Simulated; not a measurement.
# What LaLuN2 (built on the sites of a database entry of LaN) distorts into

Wanted: the energy along a soft mode of LaLuN2 (built on the sites of a database entry of LaN) and the structure at the end.

Program: an electronic-structure code. Level of theory: DFT PBEsol, scalar-relativistic, plane waves, PAW. Results are calculated unless marked as measured.

The structure was built from a prototype and need not be the compound's stable phase.

### 1. The structure

The structure is tetragonal, space group P4mm (No. 99). Conventional cell: a = 4.271 Å, b = 4.271 Å, c = 3.544 Å, α = 90.00°, β = 90.00°, γ = 90.00°. Lu has 4 N at 2.23 Å nearest. Nearest to La lie 4 N at 2.41 Å. N has 2 Lu at 2.23 Å and 2 La at 2.41 Å nearest. Farther neighbours and most contacts between anions are not listed.

### 2. The dispersion

The cell comes from relaxations at this level that are not shown. Stability and thermal properties need the whole zone. Linear response on a 2×2×2 q mesh gives force constants as far as a supercell of that size would, and the tensors from the zone-centre run are typed in so that the long-range dipole term is interpolated apart.

input.yaml reads:

```yaml
crystal:
  lattice:
    - [4.2711669092, 0.0, 0.0]
    - [0.0, 4.2711669092, 0.0]
    - [0.0, 0.0, 3.5439062354]
  atoms:
    - { symbol: Lu, position: [0.5, 0.0, 0.2184019494] }
    - { symbol: La, position: [0.0, 0.5, 0.715326591] }
    - { symbol: "N", position: [0.5, 0.5, 0.0331357298] }
    - { symbol: "N", position: [0.0, 0.0, 0.0331357298] }
kpoints:
  mp_grid: { grid: [8, 8, 8] }
hamiltonian:
  xc: pbesol
scf:
  occupations: { method: fixed }
output:
  eigenvalues: true
phonons:
  method: dfpt
  qmesh: [2, 2, 2]
  temperatures: { t_max: 1000, t_step: 50 }
  qpath:
    path:
      - [[0.0, 0.0, 0.0], [0.0, 0.5, 0.0], [0.5, 0.5, 0.0], [0.0, 0.0, 0.0], [0.0, 0.0, 0.5], [0.0, 0.5, 0.5], [0.5, 0.5, 0.5], [0.0, 0.0, 0.5]]
      - [[0.0, 0.5, 0.0], [0.0, 0.5, 0.5]]
      - [[0.5, 0.5, 0.0], [0.5, 0.5, 0.5]]
    npoints: 10
  non_analytic_term:
    high_frequency_dielectric_tensor: [[14.0193, 0.0, 0.0], [0.0, 14.0193, 0.0], [0.0, 0.0, 8.0407]]
    born_effective_charges:
      - { species: Lu, tensor: [[5.029, 0.0, 0.0], [0.0, 5.029, 0.0], [0.0, 0.0, 1.6252]] }
      - { species: La, tensor: [[4.2884, 0.0, 0.0], [0.0, 4.2884, 0.0], [0.0, 0.0, 2.9649]] }
      - { species: "N", tensor: [[-4.613, 0.0, 0.0], [0.0, -4.7044, 0.0], [0.0, 0.0, -2.295]] }
      - { species: "N", tensor: [[-4.7044, 0.0, 0.0], [0.0, -4.613, 0.0], [0.0, 0.0, -2.295]] }
    source: "zone-centre run at this cell"
```

The run is started by

```console
dft run input.yaml --threads 8 --pin off --max-ram 14336MiB --backend cpu --events-out ev --progress --plain --runs-dir out
```

Numbers of over 12 decimals in the logs are rounded to 6 here.

What it wrote:

```text
Warning: phonons: the dynamical matrix that this run interpolates holds no multipole term above the dipole-dipole one, and a site of this crystal is no centre of inversion, so its interpolated transverse optical and acoustic branches and sound speeds can stay off near Gamma, and the density of states and the thermodynamics with them. What a run solves at a wave vector of phonons.qpoints, Gamma apart, where the deck admits one, is free of this, and under fd what a larger phonons.supercell samples
Engine: dft, x86_64-unknown-linux-gnu
Pseudopotentials: kind: paw
Pseudopotential: Lu, paw, valence charge 25, recommended cutoff 420 eV (normal), Lu.paw
Pseudopotential: La, paw, valence charge 11, recommended cutoff 420 eV (normal), La.paw
Pseudopotential: N, paw, valence charge 5, recommended cutoff 420 eV (normal), N.paw
Functional definition: PBEsol
  exchange = pbesol_x
  correlation = pbesol_c
Crystal: 4 atoms, lattice volume = 64.651 Å³
Basis set: ecut = 420 eV, 1259 PW (Γ), exchange–correlation on 60×60×48 points (8 copies of the dense FFT grid, shifted against one another)
Bands: 28, of which v1, the nominal top of the filled ones, is band 23 counted from 1 (22 counted from 0)
Symmetry: 8 space group operations
k-points: 75 of 512 (time reversal used)
Non-local potential: Lu, projectors of the file, l = 0: 3, l = 1: 2, l = 2: 2, l = 3: 3
Non-local potential: La, projectors of the file, l = 0: 3, l = 1: 2, l = 2: 2, l = 3: 3
Non-local potential: N, projectors of the file, l = 0: 2, l = 1: 2, l = 2: 1
PAW form: soft (Blöchl's): semilocal exchange-correlation on the pseudo side does not see the compensation charge
PAW frozen core: Lu, regenerated for the run's functional, and the local potential with it (the file was generated under x = pbe(κ = 0.804, μ = 0.219515), c = pbe(β = 0.066725))
PAW frozen core: La, regenerated for the run's functional, and the local potential with it (the file was generated under x = pbe(κ = 0.804, μ = 0.219515), c = pbe(β = 0.066725))
PAW frozen core: N, regenerated for the run's functional, and the local potential with it (the file was generated under x = pbe(κ = 0.804, μ = 0.219515), c = pbe(β = 0.066725))
PAW one-centre angular grid: Lu, 590 points (default); XC on 64 Gauss nodes
PAW one-centre angular grid: La, 590 points (default); XC on 64 Gauss nodes
PAW one-centre angular grid: N, 110 points (default); XC on 64 Gauss nodes
Initial density: superposition of atomic densities (neutral atoms: chi_scale 0, normalization atom), corrected by the library's trained network
Initial wavefunctions: pseudopotential atomic-orbital guess
Functional: x = pbesol(κ = 0.804, μ = 0.123457), c = pbesol(β = 0.046)
SCF iter   1: F=—  HF=-21534.873857 eV  |F-HF|=—  |Δ(HF+E_count)|=         —  Δρ=1.24e-2  dr2=1.02e-1  ethr=1.77e-3  ⟨swp⟩=5.4  Hψ=9000  notcnv=0  defer=143
preconditioner: auto → Resta (q_TF=auto, 2.578 Å⁻¹)  ε∞=7.5  [insulator: Δε(μ)=0.486 eV  Ē_g=11.720 eV  n_scr=18 (ndim 8)  ℏωp=29.9 eV  f_vac=0.000  ε∞_Penn≈7.5]
SCF iter   2: F=—  HF=-21534.851392 eV  |F-HF|=—  |Δ(HF+E_count)|=   2.25e-2  Δρ=3.92e-3  dr2=8.63e-3  ethr=2.21e-4  ⟨swp⟩=3.3  Hψ=4743  notcnv=0  defer=221
SCF iter   3: F=—  HF=-21534.850439 eV  |F-HF|=—  |Δ(HF+E_count)|=   9.52e-4  Δρ=2.21e-3  dr2=2.71e-3  ethr=1.88e-5  ⟨swp⟩=2.6  Hψ=2867  notcnv=0  defer=222
SCF iter   4: F=—  HF=-21534.850311 eV  |F-HF|=—  |Δ(HF+E_count)|=   1.28e-4  Δρ=6.88e-4  dr2=2.76e-4  ethr=5.90e-6  ⟨swp⟩=3.8  Hψ=3988  notcnv=0  defer=223
SCF iter   5: F=—  HF=-21534.850166 eV  |F-HF|=—  |Δ(HF+E_count)|=   1.45e-4  Δρ=3.29e-4  dr2=5.56e-5  ethr=6.01e-7  ⟨swp⟩=3.0  Hψ=5058  notcnv=0  defer=223
SCF iter   6: F=—  HF=-21534.850148 eV  |F-HF|=—  |Δ(HF+E_count)|=   1.85e-5  Δρ=1.19e-4  dr2=1.03e-5  ethr=1.21e-7  ⟨swp⟩=2.3  Hψ=4020  notcnv=0  defer=196
SCF iter   7: F=—  HF=-21534.850147 eV  |F-HF|=—  |Δ(HF+E_count)|=   4.60e-7  Δρ=2.74e-5  dr2=4.71e-7  ethr=2.23e-8  ⟨swp⟩=2.4  Hψ=3606  notcnv=0  defer=113
SCF iter   8: F=—  HF=-21534.850147 eV  |F-HF|=—  |Δ(HF+E_count)|=   4.72e-7  Δρ=8.27e-6  dr2=4.05e-8  ethr=1.02e-9  ⟨swp⟩=2.1  Hψ=3677  notcnv=0  defer=81
SCF iter   9: F=—  HF=-21534.850147 eV  |F-HF|=—  |Δ(HF+E_count)|=   6.37e-9  Δρ=1.50e-6  dr2=1.07e-9  ethr=8.81e-11  ⟨swp⟩=2.6  Hψ=4641  notcnv=0  defer=81
SCF iter  10: F=—  HF=-21534.850147 eV  |F-HF|=—  |Δ(HF+E_count)|=  4.37e-11  Δρ=3.68e-7  dr2=5.56e-11  ethr=2.32e-12  ⟨swp⟩=2.6  Hψ=3988  notcnv=0  defer=81
SCF iter  11: F=-21534.850147 eV  HF=-21534.850147 eV  |F-HF|=7.28e-12  |Δ(HF+E_count)|=  7.28e-12  Δρ=1.48e-7  dr2=8.97e-12  ethr=1.00e-12  ⟨swp⟩=16.8  Hψ=18008  notcnv=0
SCF 1 converged in 11 iterations: F = -21534.850147 eV  dr2 = 8.97e-12
  greatest PAW one-centre occupation: 0.998 electrons in one spin orbital (limit 2), on the Lu atom at site 0 (counted from 0), in its partial waves of l = 0
NSCF: frozen V_eff on 75 k-points
NSCF: frozen V_eff on 125 k-points
DFPT response loops at q = (0, 0, 0) (fractional): preconditioner auto → Resta (q_TF=auto, 2.578 Å⁻¹)  ε∞=10.3 (no band partly filled); β = 1.00, the filter's whole step (`scf.mixing.beta` (0.50) is not read by the response loops at its default; to damp them type it under 1.00, their step now; it binds the ground state too); Broyden in place of MSR1
NSCF: frozen V_eff on 250 k-points
DFPT response loops at q = (0, 0, -0.5) (fractional): mixed as the last ones told, above
NSCF: frozen V_eff on 250 k-points
DFPT response loops at q = (0, -0.5, 0) (fractional): mixed as the last ones told, above
NSCF: frozen V_eff on 250 k-points
DFPT response loops at q = (0, -0.5, -0.5) (fractional): mixed as the last ones told, above
NSCF: frozen V_eff on 250 k-points
DFPT response loops at q = (-0.5, -0.5, 0) (fractional): mixed as the last ones told, above
NSCF: frozen V_eff on 250 k-points
DFPT response loops at q = (-0.5, -0.5, -0.5) (fractional): mixed as the last ones told, above
SCF converged after 11 iterations
Free energy (F): -21534.850147 eV
Harris-Foulkes:  -21534.850147 eV  (|F-HF|=7.28e-12)
Internal energy: -21534.850147 eV  (E = F + TS)
E sigma→0 (E₀):  -21534.850147 eV
Fermi energy:    13.669528 eV
--- Per-component energies (eV) ---
  E_band       = 91.730294
  E_kinetic    = 876.174450
  E_local      = -7768.095885  (includes V_loc(G=0)·N_el)
  E_nonlocal   = 770.902599
  E_hartree    = 3264.197953
  E_xc         = -477.343892
  E_vxc        = -561.358474  (∫ρ·V_xc dr)
  E_paw        = -12828.979486  (= ΣΔE_a)
  E_vpaw       = 245.711501  (= ΣTr[D̂ρ^β])
  E_aug_tail   = 0.000200  (compensation charges beyond the density's cutoff)
  E_ewald      = -5373.123960
  E_core_change = 1.417875  (= ΣΔE_core)
  E_smearing   = -0.000000  (= −TS)
  E_closure    = -0.000000  (closes the sum)
  Σ components = -21534.850147   (vs F -21534.850147, Δ=0.00e0)
--- Band table (eV; the first three rows and the last of 75) ---
  k-point 0: bands = [... 19 lower, 11.9860, 12.5523, 13.5394, 13.5394, 14.2300, 15.4067, 16.8628, 17.1509, ... 1 higher]
  k-point 1: bands = [... 19 lower, 11.8398, 12.1824, 13.3676, 13.3676, 14.5221, 15.5295, 17.0587, 17.3676, ... 1 higher]
  k-point 2: bands = [... 19 lower, 11.4834, 11.4834, 13.0345, 13.0345, 15.4685, 15.8658, 17.6067, 17.6667, ... 1 higher]
  k-point 74: bands = [... 19 lower, 11.9674, 12.0329, 12.0501, 12.7120, 14.6923, 17.1191, 17.1191, 17.5205, ... 1 higher]
--- Phonons (Γ-DFPT): 7 representative perturbations + reference (Σ response iterations 24) ---
  ASR residual: 5.475e-5 → 0.000e0 eV/Å²; symmetrization residual: 1.010e-6 eV/Å²
  ASR residual per site (eV/Å²): 5.48e-5 2.76e-5 2.59e-5 2.59e-5
  Γ frequencies (cm⁻¹): 0.00 0.00 0.00 146.07 159.76 159.76 195.18 322.06 322.06 346.92 494.83 494.83
--- Phonons (arbitrary-q DFPT): 6 irreducible q on the 2×2×2 mesh ---
  q = [0.0000, 0.0000, 0.0000] (star 1, of the zone-centre solve; hermiticity 1.95e-7, symmetrization 1.93e-12): -0.00 -0.00 0.00 146.07 159.76 159.76 195.18 322.06 322.06 346.92 494.83 494.83
  q = [0.0000, 0.0000, -0.5000] (star 1, 7 solved perturbations in 775 linear systems a pass and spin channel, the states on 125 of 512 k-point pairs; hermiticity 4.69e-4, symmetrization 4.25e-5): 57.68 57.68 97.19 123.69 123.69 187.26 318.70 347.47 347.47 477.88 495.98 495.98
  q = [0.0000, -0.5000, 0.0000] (star 2, 12 solved perturbations on 125 of 512 k-point pairs; hermiticity 1.33e-7, symmetrization 1.25e-13): 24.42 39.80 116.27 128.14 151.01 154.64 243.89 280.35 397.75 450.14 526.73 587.24
  q = [0.0000, -0.5000, -0.5000] (star 2, 12 solved perturbations on 125 of 512 k-point pairs; hermiticity 3.24e-4, symmetrization 2.92e-5): 84.41 93.10 106.48 112.62 174.65 186.96 340.96 371.00 418.02 445.55 469.13 569.69
  q = [-0.5000, -0.5000, 0.0000] (star 1, 7 solved perturbations in 775 linear systems a pass and spin channel, the states on 125 of 512 k-point pairs; hermiticity 1.82e-7, symmetrization 4.47e-12): -81.83 -81.83 105.02 118.45 195.41 195.41 233.04 233.04 341.62 415.93 585.65 627.93
  q = [-0.5000, -0.5000, -0.5000] (star 1, 7 solved perturbations in 775 linear systems a pass and spin channel, the states on 125 of 512 k-point pairs; hermiticity 2.62e-4, symmetrization 2.58e-5): 127.53 127.53 148.47 162.88 162.88 180.76 277.90 277.90 318.21 408.08 536.03 628.24
  sum rule: each row above includes the acoustic sum rule's correction from the zone centre's row sums; it moved no ω² by more than (0.71 cm⁻¹)²
  mesh force constants: q→R imaginary residual 0.00e0; ASR residual 5.475e-5 → 0.000e0 eV/Å²; symmetrization residual 1.066e-14 eV/Å²
  interpolated dispersion: 94 rows × 12 modes
  density of states and harmonic sums: on the 16×16×18 q-mesh, interpolated from the force constants of a 2×2×2 supercell (with the dipole–dipole term of supplied tensors)
  largest difference from the sums on the solved wave vectors: F 4.84e-2 eV, S 7.15e-5 and C_V 2.25e-5 eV/K
  zero-point energy: 0.197576 eV/cell   skipped modes (ω ≤ 0): 179, of them read as no rigid motion or as one in doubt: 176 (3.598e-1 modes/cell left out, lowest -81.83 cm⁻¹)   left out of the sums: 3.00e-2 of the cell's modes: C_V's classical limit lies that fraction below 3 k_B per atom; for a crystal, a wire or a layer, F and S can be off by more, and a phonons.interpolated_qmesh denser along its periods is the remedy for the sampling
```

Wall time 2.6 min (8 threads of Intel Xeon Platinum 8259CL at 2.50GHz (Skylake/Cascade Lake), shared host); peak memory 1.2 GiB; 19 min of CPU time.

Reading the cycles: dr2 is the Hartree energy of the density residual (eV), the measure of convergence; HF is the Harris–Foulkes estimate of the energy, which meets the free energy F at convergence.

This step gave:

* gap on the k-mesh: 0.5605 eV
* volume per atom: 16.16 Å³
* sum-rule residual before enforcement: 5.48e-5 eV/Å²
* lowest frequency on the path: -81.83 cm⁻¹
* point group: 4mm
* highest frequency on the path or at a solved wavevector: 628.2 cm⁻¹
* highest optical mode at the zone centre (no LO-TO term): 494.8 cm⁻¹
* lowest optical zone-centre mode: 146.1 cm⁻¹
* lowest mode on the q mesh (acoustic modes at Γ apart): -81.83 cm⁻¹

Frequencies (cm⁻¹) solved at each irreducible wavevector; negative means imaginary. Frequencies by wavevector, by row:

| q in reciprocal lattice units | star | mode 1 | mode 2 | mode 3 | mode 4 | mode 10 | mode 11 | mode 12 |
| --- | --- | --- | --- | --- | --- | --- | --- | --- |
| 0 0 0 | 1 | 0 | 0 | 0 | 146.1 | 346.9 | 494.8 | 494.8 |
| 0 0 -0.5 | 1 | 57.7 | 57.7 | 97.2 | 123.7 | 477.9 | 496 | 496 |
| 0 -0.5 0 | 2 | 24.4 | 39.8 | 116.3 | 128.1 | 450.1 | 526.7 | 587.2 |
| 0 -0.5 -0.5 | 2 | 84.4 | 93.1 | 106.5 | 112.6 | 445.6 | 469.1 | 569.7 |
| -0.5 -0.5 0 | 1 | -81.8 | -81.8 | 105 | 118.5 | 415.9 | 585.6 | 627.9 |
| -0.5 -0.5 -0.5 | 1 | 127.5 | 127.5 | 148.5 | 162.9 | 408.1 | 536 | 628.2 |

Interpolated from a 2×2×2 q mesh, rough between the solved points, with the LO-TO term (at Γ the limit along the path; where Γ stands inside the path, tables give the limit on arrival). Phonon branches along the path, in cm⁻¹:

| point | branch 1 | branch 2 | branch 3 | branch 4 | branch 9 | branch 10 | branch 11 | branch 12 |
| --- | --- | --- | --- | --- | --- | --- | --- | --- |
| Γ | 0 | 0 | 0 | 146 | 347 | 479 | 495 | 550 |
| halfway | -16 | 56 | 73 | 143 | 353 | 479 | 504 | 569 |
| X | 24 | 40 | 116 | 128 | 398 | 450 | 527 | 587 |
| halfway | -62 | -59 | 106 | 118 | 364 | 433 | 561 | 608 |
| M | -82 | -82 | 105 | 118 | 342 | 416 | 586 | 628 |
| halfway | -64 | -34 | 116 | 128 | 350 | 458 | 537 | 591 |
| Γ | 0 | 0 | 0 | 146 | 347 | 479 | 495 | 550 |
| halfway | 33 | 33 | 70 | 144 | 335 | 462 | 495 | 495 |
| Z | 58 | 58 | 97 | 124 | 348 | 478 | 496 | 496 |
| halfway | 83 | 83 | 89 | 121 | 423 | 435 | 480 | 529 |
| R | 84 | 93 | 106 | 113 | 418 | 446 | 469 | 570 |
| halfway | 106 | 112 | 127 | 134 | 360 | 428 | 514 | 600 |
| A | 128 | 128 | 148 | 163 | 318 | 408 | 536 | 628 |
| halfway | 91 | 101 | 107 | 143 | 389 | 453 | 486 | 565 |
| Z | 58 | 58 | 97 | 124 | 348 | 478 | 496 | 496 |
| jump to X | 24 | 40 | 116 | 128 | 398 | 450 | 527 | 587 |
| halfway | 65 | 80 | 112 | 120 | 408 | 448 | 498 | 578 |
| R | 84 | 93 | 106 | 113 | 418 | 446 | 469 | 570 |
| jump to M | -82 | -82 | 105 | 118 | 342 | 416 | 586 | 628 |
| halfway | 73 | 73 | 128 | 152 | 330 | 412 | 561 | 628 |
| A | 128 | 128 | 148 | 163 | 318 | 408 | 536 | 628 |

Symmetry leaves 6 wavevectors to solve. The lowest mode among them, the acoustic zeros apart, lies at q = (-0.5, -0.5, 0) and is imaginary, 81.8i cm⁻¹, so the energy falls along it.

### 3. The mode frozen in, largest atomic shift 0 Å

The mode followed lies at q = (-0.5, -0.5, 0) with frequency 81.8i cm⁻¹ and is 2-fold degenerate, the softest among the wavevectors solved. At small amplitude the distorted cell has space group no. 3 by a symmetry search on the positions. The undistorted cell that holds it gives the zero of energy on the same k mesh.

System of this step: LaLuN2 (built on the sites of a database entry of LaN). It takes space group P4mm (No. 99, tetragonal). Conventional cell: a = 4.271 Å, b = 4.271 Å, c = 3.544 Å, α = 90.00°, β = 90.00°, γ = 90.00°. Nearest to Lu lie 4 N at 2.23 Å. Nearest to La lie 4 N at 2.41 Å. N has 2 Lu at 2.23 Å and 2 La at 2.41 Å nearest. Farther neighbours and most contacts between anions are not listed.

input.yaml reads:

```yaml
crystal:
  lattice:
    - [0.0, 0.0, -3.5439062354]
    - [-4.2711669092, -4.2711669092, 0.0]
    - [-4.2711669092, 4.2711669092, 0.0]
  atoms:
    - { symbol: Lu, position: [0.7815980506, 0.25, 0.25] }
    - { symbol: Lu, position: [0.7815980506, 0.75, 0.75] }
    - { symbol: La, position: [0.284673409, 0.75, 0.25] }
    - { symbol: La, position: [0.284673409, 0.25, 0.75] }
    - { symbol: "N", position: [0.9668642702, 0.0, 0.5] }
    - { symbol: "N", position: [0.9668642702, 0.5, 0.0] }
    - { symbol: "N", position: [0.9668642702, 0.0, 0.0] }
    - { symbol: "N", position: [0.9668642702, 0.5, 0.5] }
kpoints:
  mp_grid: { grid: [8, 6, 6] }
hamiltonian:
  xc: pbesol
scf:
  occupations: { method: gaussian, width: 0.02 }
output:
  forces: true
  stress: true
  eigenvalues: true
```

What it wrote:

```text
[...]
Crystal: 8 atoms, lattice volume = 129.302 Å³
Basis set: ecut = 420 eV, 2551 PW (Γ), exchange–correlation on 48×90×90 points (8 copies of the dense FFT grid, shifted against one another)
Bands: 56, of which v1, the nominal top of the filled ones, is band 46 counted from 1 (45 counted from 0)
Symmetry: 16 space group operations
[...]
k-points: 50 of 288 (time reversal used)
[...]
k-point 0: bands = [... 42 lower, 12.7426, 12.7426, 13.5397, 13.5397, 14.2300, 14.4856, 15.4068, 16.3042, ... 5 higher]
  k-point 1: bands = [... 42 lower, 12.5814, 12.9002, 12.9250, 13.6189, 14.5842, 14.6083, 15.7483, 16.0430, ... 5 higher]
  k-point 2: bands = [... 42 lower, 12.3018, 12.3172, 13.2639, 13.6868, 14.8421, 14.8634, 15.9432, 16.3295, ... 5 higher]
  k-point 49: bands = [... 42 lower, 11.8624, 11.8624, 12.7026, 12.7026, 16.5136, 16.5136, 16.6737, 16.6737, ... 5 higher]
[key lines of the parts left out:]
SCF converged after 9 iterations
Free energy (F): -43069.699911 eV
Fermi energy:    13.958874 eV
P = ⅓ Tr σ = -0.0060 GPa (-0.060 kbar)
```

It took 8.5 s on 8 threads; peak memory 0.81 GiB; 61 s of CPU time.

Numbers from this step:

- pressure: -0.006020 GPa
- gap on the k-mesh: 0.5432 eV
- energy from the undistorted cell: 0 meV/atom

At this level the gap is 0.54 eV on the k-mesh of the self-consistent run, which can miss the band edges.

### 4. The mode frozen in, largest atomic shift 0.6 Å

The atoms are moved along the unstable eigenvector, the largest shift by 0.6 Å, with the cell fixed.

input.yaml, the sections that differ from step 3:

```yaml
crystal:
  lattice:
    - [0.0, 0.0, -3.5439062354]
    - [-4.2711669092, -4.2711669092, 0.0]
    - [-4.2711669092, 4.2711669092, 0.0]
  atoms:
    - { symbol: Lu, position: [0.7815980506, 0.2153352938, 0.2418761568] }
    - { symbol: Lu, position: [0.7815980506, 0.7846647062, 0.7581238432] }
    - { symbol: La, position: [0.284673409, 0.7070837601, 0.2600576304] }
    - { symbol: La, position: [0.284673409, 0.2929162399, 0.7399423696] }
    - { symbol: "N", position: [1.07188052, 0.0, 0.5] }
    - { symbol: "N", position: [0.8618480204, 0.5, 0.0] }
    - { symbol: "N", position: [1.1361689753, 0.0, 0.0] }
    - { symbol: "N", position: [0.7975595651, 0.5, 0.5] }
# kpoints, hamiltonian, scf, output: as in step 3
```

What it wrote:

```text
[...]
Crystal: 8 atoms, lattice volume = 129.302 Å³
Basis set: ecut = 420 eV, 2551 PW (Γ), exchange–correlation on 48×90×90 points (8 copies of the dense FFT grid, shifted against one another)
Bands: 56, of which v1, the nominal top of the filled ones, is band 46 counted from 1 (45 counted from 0)
Symmetry: 2 space group operations
[...]
k-points: 100 of 288 (time reversal used)
[...]
k-point 0: bands = [... 42 lower, 12.7980, 12.8215, 12.9867, 13.7706, 14.4953, 15.3577, 15.4547, 15.8099, ... 4 higher]
  k-point 1: bands = [... 42 lower, 12.6229, 12.8100, 13.0030, 13.3179, 14.7448, 15.4371, 15.6328, 16.0486, ... 4 higher]
  k-point 2: bands = [... 42 lower, 12.3429, 12.5509, 12.9077, 12.9286, 15.1277, 15.4662, 15.8618, 16.3830, ... 4 higher]
  k-point 99: bands = [... 42 lower, 12.0722, 12.2158, 12.7765, 12.8146, 15.4003, 15.7733, 16.7101, 17.1074, ... 4 higher]
[key lines of the parts left out:]
SCF converged after 10 iterations
Free energy (F): -43070.104112 eV
Fermi energy:    14.101575 eV
P = ⅓ Tr σ = -2.3225 GPa (-23.225 kbar)
```

The job ended after 14 s (8 threads; peak memory 1 GiB).

This step gave:

| Item | Value |
| --- | --- |
| pressure | -2.323 GPa |
| gap on the k-mesh | 0.3317 eV |
| energy from the undistorted cell | -50.52 meV/atom |

The energy, extrapolated to zero smearing, is -50.52 meV/atom against the undistorted cell.

The run ends at a pressure of -2.32 GPa, with forces up to 0.81 eV/Å.

(Part 1 of 3 ends here.)

[Logs are printed without paths, hosts, clocks, repeated set-up lines and the standing remarks that a program may print on its own settings, such as how far it seeks lower states.]

[Hosts, paths, dates, database ids (printed as entryN), source tags and the programs' standing remarks are cut or masked in the printed files.]
